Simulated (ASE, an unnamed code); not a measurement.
# Cu(111)/C(111) interface (72 atoms): cheaper and dearer calculations compared, part 2 of 2

Aim: see how far forces, energy and pressure of Cu(111)/C(111) interface (72 atoms) move when the settings change, and what each change costs. A setting counts as converged where the r.m.s. difference of forces stays under 1 % of the r.m.s. force.

unnamed code; Kohn-Sham DFT, PBE, PAW (set soft_2), plane waves.

The cell: 18 Cu and 54 C. The host structure and its lattice constant were typed by rule, without a check against the phase diagram.

So far. Step 10 (Support functions low): Forces differ from the reference by 1.6 meV/Å r.m.s., 0.14 % of their size, well within a tolerance of 1 %; the energy by -3.9 meV/atom and the pressure by -0.034 GPa. It took 41 s and 14 cycles; the reference's time can't be set against it, since the two runs asked for unlike analyses. Step 11 (Other settings): Forces differ from the reference by 5.3 meV/Å r.m.s., 0.48 % of their size; the pressure by -0.34 GPa.

### Step 13. What the reference run shows (continued)

Valence density in the cb plane at fractional x = 0.001, with atoms of Cu and C within 0.2 Å of it. It is the smooth field of the valence electrons, not physical close to the nuclei.

Ten steps, logarithmic in the rise over the least value, from '0' (0 e/Å³) to '9' (50 e/Å³), each cell a mean:
```
862000000001233223321000000148
421001100001222112221000110024
100012210001111001121111221001
000012320001110000121112221000
210001110001111001221011211011
641000000001222222221000000025
972000000001233323321000000148
962000000001233223321000000148
531001100001222112221000110024
100011210001111001111111221001
000012210001110000111112221000
210001100001111001221011211012
641000000001222212221000000036
972000000001233223321000000148
862000000001233223321000000147
431001100001222112221000110013
100012210001111001221111221001
000012320001110001121112221000
210001210001111001221111211012
641000000001222222221000000136
962000000001233333321000000159
```
Columns run along c (10.6 Å), rows up along b (7.6 Å). Atoms in or near the plane, at fractional coordinates: Cu at (0.00, 0.66), Cu at (0.00, 0.33), Cu at (0.00, 0.00), C at (0.45, 0.33), C at (0.60, 0.33), C at (0.45, 0.66), C at (0.60, 0.66), C at (0.45, 0.00), C at (0.60, 0.00).

Mean intrinsic-atomic-orbital charges: C -0.10, Cu +0.31 e. Charges this small depend on the projection, at times even in sign. By these charges the region 'Cu' has given 5.6 e to 'C'; where the regions aren't neutral units, this includes their ionic charge. Within 0.4 eV of the Fermi level the largest share is C p (59 % of the projected weight).

### Step 14. Distances and neighbours

These statistics describe the geometry on which the runs were made.

Density 5.61 g/cm³, 7.368 Å³ an atom.

Pair distribution functions g(r), in bins of 0.1 Å:

```csv
r (Å),total,C-C,C-Cu,Cu-Cu
1.35,0.00,0.00,0.00,0.00
1.45,0.15,0.27,0.00,0.00
1.55,6.24,11.10,0.00,0.00
1.65,0.31,0.55,0.00,0.00
1.75,0.00,0.00,0.00,0.00
1.85,0.00,0.00,0.00,0.00
1.95,0.00,0.00,0.00,0.00
2.05,0.00,0.00,0.00,0.00
2.15,0.59,0.00,1.58,0.00
2.25,0.58,0.00,1.56,0.00
2.35,0.03,0.00,0.08,0.00
2.45,1.36,2.04,0.00,3.40
2.55,7.45,10.10,0.46,25.20
2.65,0.66,0.04,1.06,3.77
2.75,0.07,0.00,0.17,0.00
2.85,0.06,0.10,0.00,0.00
2.95,3.93,6.88,0.15,0.00
3.05,0.90,1.01,0.89,0.00
3.15,0.08,0.00,0.22,0.00
3.25,0.27,0.00,0.73,0.00
3.35,0.71,0.00,1.90,0.00
3.45,0.21,0.02,0.52,0.00
3.55,1.22,1.94,0.10,1.43
3.65,0.76,0.48,0.65,3.94
3.75,0.13,0.02,0.31,0.00
3.85,1.23,2.07,0.17,0.00
3.95,1.80,2.53,1.00,0.00
4.05,0.15,0.00,0.40,0.00
4.15,0.20,0.00,0.53,0.00
4.25,0.38,0.08,0.90,0.00
4.35,2.92,4.40,0.32,5.19
4.45,2.30,2.02,1.55,9.27
4.55,0.84,0.19,1.95,0.00
4.65,2.04,3.04,0.88,0.00
4.75,0.49,0.14,1.10,0.00
4.85,0.35,0.00,0.94,0.00
4.95,0.61,0.09,1.47,0.10
5.05,1.41,1.93,0.20,3.86
5.15,0.58,0.41,0.69,1.49
5.25,1.36,2.04,0.57,0.00
5.35,1.32,1.87,0.71,0.00
5.45,0.53,0.00,1.40,0.00
5.55,0.46,0.09,1.08,0.00
5.65,1.91,2.62,0.79,2.35
```

Local excerpt of 14 atoms (numbers count through the whole input) about C19, which bears the longest force; x, y, z are measured from there.

```csv
atom,x,y,z,distance (Å),intrinsic-atomic-orbital charge (e),Fx,Fy,Fz (eV/Å)
C19,0.00,0.00,0.00,0.00,-0.01,2.49,1.23,-3.39
C62,-1.36,-0.25,-0.54,1.49,-0.21,-1.42,0.00,0.96
C22,0.03,0.03,1.52,1.52,0.01,0.17,0.21,0.58
C44,1.03,-1.08,-0.52,1.58,-0.20,-1.60,0.29,0.92
C20,0.57,1.40,-0.54,1.60,-0.21,-1.99,0.18,1.20
C45,-0.47,-1.35,2.01,2.46,0.00,0.95,0.28,-0.65
C61,-1.85,-1.63,-0.02,2.47,-0.01,-0.81,0.20,-3.38
C43,0.52,-2.44,-0.04,2.49,0.00,0.60,-0.94,-2.37
C21,-0.89,1.16,2.04,2.51,0.00,-0.91,-1.17,-1.69
C39,1.46,0.30,2.03,2.52,0.00,0.64,0.18,-1.60
C31,-2.36,0.89,-0.06,2.52,0.00,0.62,-0.95,-1.93
C37,2.42,-0.79,-0.04,2.55,0.00,1.13,0.00,-2.29
C25,-0.44,2.52,-0.04,2.56,-0.01,0.75,-0.21,-2.56
C55,1.95,1.70,-0.03,2.59,0.00,0.91,-0.19,-3.01
```

### Step 15. Summary of results

```yaml
free_energy_per_atom: -1844.0144 eV/atom
density: 5.61 g/cm³
pressure: 1.528 GPa
r_m_s_force_component: 1.102 eV/Å
wall_time_of_the_10_dft_runs: 4.8 min
```

What this shows: Tightening the reference moves its forces by 0.0012 % with the preset high at the same cutoff, within the tolerance. No finished run tests a higher cutoff or a denser k-mesh on its own, so convergence there is open, and in a cell without a clear gap sampling can be the largest error. Of the other numerical variants, support functions high (0.084 %) and support functions low (0.14 %) stay within 1 % of the reference; Γ point alone (9.4 %), cutoff 250 eV (16 %) and cutoff 200 eV (49 %) lie over 1 %. Among the changes of functional, dispersion, potentials or spin set against this reference that can be judged, functional LDA moves the forces most, by 43 meV/Å r.m.s. (3.9 %). Left aside here: hamiltonian.pseudopotentials.kind = "paw" and hamiltonian.pseudopotentials.source = "jth" (5.3 meV/Å). At 72 atoms the fastest of the runs at a preset level, support functions low, takes roughly 3.0 times the time of plane waves (whose run also made extra analyses, so the like-for-like ratio is larger), in 14 SCF cycles against 15. Differences between support functions and plane waves include what basis error the plane-wave run still has.

2 levels are partly filled, by over 2 % (on the run's k-points): no clear gap opens at this level. Levels of broken or missing bonds inside a gap of the host would look the same.

Caveats: The geometry was built by rule, was displaced at random and isn't relaxed at this level: its force components are 1.1 eV/Å r.m.s. The stress is far from hydrostatic: its diagonal is -1.4, -0.5, 6.5 GPa, compression counted positive. The pressure of 1.5 GPa belongs to a cell and atoms that aren't relaxed at this level.

Measured cost of this study's runs, whether or not they are used above (CuC3, 72 atoms), on shared hosts:

| program | run | level | k-mesh | cutoff | hardware | runs | wall time |
| --- | --- | --- | --- | --- | --- | --- | --- |
| ASE | building the cell | – | – | – | 1 thread of Intel Xeon at 2.80GHz (Skylake/Cascade Lake) | 1 | 2.1 s |
| unnamed code | SCF and DOS | PBE | 2×2×1 | 420 eV | 8 threads of Intel Xeon Platinum 8488C (Sapphire Rapids) | 2 | 14 s each |
| unnamed code | SCF and DOS | LDA | 2×2×1 | 420 eV | 8 threads of Intel Xeon Platinum 8488C (Sapphire Rapids) | 1 | 11 s |
| unnamed code | SCF and DOS (altered settings) | PBE | 2×2×1 | 250 eV | 8 threads of Intel Xeon Platinum 8488C (Sapphire Rapids) | 1 | 5.2 s |
| unnamed code | SCF and DOS (altered settings) | PBE | 1×1×1 | 420 eV | 8 threads of Intel Xeon Platinum 8488C (Sapphire Rapids) | 1 | 2.9 s |
| unnamed code | SCF and DOS (altered settings) | PBE | 2×2×1 | 200 eV | 8 threads of Intel Xeon Platinum 8488C (Sapphire Rapids) | 1 | 4.8 s |
| unnamed code | SCF and DOS | PBE+D3(BJ) | 2×2×1 | 420 eV | 8 threads of Intel Xeon Platinum 8488C (Sapphire Rapids) | 1 | 12 s |
| unnamed code | SCF | PBE, high-accuracy support functions | 2×2×1 | 420 eV | 8 threads of Intel Xeon Platinum 8488C (Sapphire Rapids) | 1 | 2.1 min |
| unnamed code | SCF | PBE, low-accuracy support functions | 2×2×1 | 420 eV | 8 threads of Intel Xeon Platinum 8488C (Sapphire Rapids) | 1 | 41 s |
| unnamed code | SCF and DOS | PBE | 2×2×1 | 1350 eV | 8 threads of Intel Xeon Platinum 8488C (Sapphire Rapids) | 1 | 57 s |

[Logs are printed without paths, hosts, clocks, repeated set-up lines and the standing remarks that a program may print on its own settings, such as how far it seeks lower states.]

[Hosts, paths, dates, database ids (printed as entryN), source tags and the programs' standing remarks are cut or masked in the printed files.]
